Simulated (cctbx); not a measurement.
## What is wrong with this refinement?

Cell a = 8.8150 Å, b = 8.8150 Å, c = 3.4230 Å, α = 90.00°, β = 90.00°, γ = 120.00°; space group P-6 (no. 174).

The data are simulated with cctbx, not measured: Mo Kα, λ = 0.71073 Å, to d = 0.65 Å, 95 % of the full sphere, strongest reflection 5000 counts, noise from counting, a 1.5 % proportional error and a noise floor of 8 counts (s.d.); no absorption.

An anisotropic refinement with weights 1/σ² prints:

```text
Rint 0.086, 677 unique reflections to 0.65 A
cycle     R1     wR2    GooF  max shift (A)
   1  0.1659  0.3082   5.282   0.10495
   4  0.0955  0.1797   3.080   0.00011
final R1 0.0955 wR2 0.1797 GooF 3.080  parameters 42  data/parameter 16.1
atom        x        y        z      Ueq    occ   su(xyz)  su(Uiso or U11)
Y1     0.00000  0.00000  0.00000  -0.0099  1.000  0.00000  0.0009  NPD
Tm1    0.66667  0.33333  0.50000   0.0340  1.000  0.00000  0.0016
Ni1    0.46758  0.88658  0.50000   0.0212  1.000  0.00102  0.0032
Ni2    0.29400  0.05812  0.50000   0.0097  1.000  0.00081  0.0028
Ni3    0.22275  0.82274  0.00000   0.0138  1.000  0.00088  0.0023
Ni4    0.72498  0.09856  0.00000   0.0225  1.000  0.00117  0.0043
P1     0.33333  0.66667  0.00000   0.0201  1.000  0.00000  0.0052
P2     0.05825  0.81083  0.50000   0.0149  1.000  0.00179  0.0052  NPD
P3     0.44070  0.06868  0.00000   0.0156  1.000  0.00163  0.0049
difference map: max 7.88 min -7.95 rms 1.36
Q1    0.0000  0.0000  0.0000    1    7.90  0.00 A from Y1
Q2    0.0492  0.5708  0.5000    3    6.47  0.53 A from Ni1
Q3    0.4866  0.4057  0.0000    3    5.49  1.08 A from Ni4
Q4    0.5559  0.4085  0.5000    3    5.36  1.43 A from Tm1
Q5    0.3405  0.2203  0.5000    3    5.15  1.28 A from Ni2
Q6    0.0265  0.8500  0.5000    3    4.38  0.54 A from P2
```

**Question.** Can this result stand? If not, what is the likely fault?

Mend it. The fault: elements exchanged: Tm1 is Y and Y1 is Tm. Against the right model at the same level, R1 goes from 0.0316 to 0.0955 and GooF from 0.93 to 3.08, U of Y1 shrinks from 0.0117 to -0.0099 Å², U of Tm1 swells from 0.0113 to 0.0340 Å², the top difference peak, 7.9 e/Å³, lies on Y1, a hole of -8.0 e/Å³ opens and Y1 and P2 go non-positive-definite. Tm1 has 30 electrons too many and its U swells to shed them, as expected; Y1 has 30 electrons too few and its U shrinks to make up, as expected.

The compound is YTmNi12P7. The right model at the same level gives:

```text
Rint 0.086, 677 unique reflections to 0.65 A
cycle     R1     wR2    GooF  max shift (A)
   1  0.0374  0.0638   1.094   0.00941
   2  0.0316  0.0544   0.932   0.00002
final R1 0.0316 wR2 0.0544 GooF 0.932  parameters 42  data/parameter 16.1
atom        x        y        z      Ueq    occ   su(xyz)  su(Uiso or U11)
Tm1    0.00000  0.00000  0.00000   0.0117  1.000  0.00000  0.0003
Y1     0.66667  0.33333  0.50000   0.0113  1.000  0.00000  0.0005
Ni1    0.45890  0.88358  0.50000   0.0214  1.000  0.00028  0.0009
Ni2    0.29604  0.05912  0.50000   0.0098  1.000  0.00024  0.0007
Ni3    0.22501  0.82767  0.00000   0.0111  1.000  0.00022  0.0007
Ni4    0.71872  0.09882  0.00000   0.0174  1.000  0.00029  0.0010
P1     0.33333  0.66667  0.00000   0.0141  1.000  0.00000  0.0014
P2     0.06848  0.80873  0.50000   0.0119  1.000  0.00049  0.0014
P3     0.44414  0.07560  0.00000   0.0167  1.000  0.00051  0.0016
Flack x: -0.00(3)
Hooft y: 0.006(30)  Bijvoet pairs: 336
difference map: max 1.74 min -1.45 rms 0.40
Q1    0.3788  0.1222  0.5000    3    1.86  0.66 A from Ni2
Q2    0.9993  0.3031  0.0000    3    1.45  1.07 A from P3
Q3    0.0285  0.6067  0.1408    6    1.43  1.28 A from Ni4
Q4    0.1063  0.2570  0.0000    3    1.42  1.07 A from Ni3
Q5    0.3333  0.6667  0.5000    1    1.36  1.66 A from Ni1
Q6    0.2592  0.2207  0.0000    3    1.30  0.92 A from Ni4
```

The model was made for the exercise: a known structure type with other elements put in, its volume estimated, not relaxed; displacement parameters are assumed.

Measured cost of the runs behind these results (cctbx, YTmNi12P7), all on 1 thread of Arm Neoverse V2, shared host:

| run | wall time |
| --- | --- |
| refinement | 0.41 s |
| refinement (altered settings) | 0.48 s |

[Middle refinement cycles are left out of these outputs.]

[Logs are printed without paths, hosts, clocks, repeated set-up lines and the standing remarks that a program may print on its own settings, such as how far it seeks lower states.]
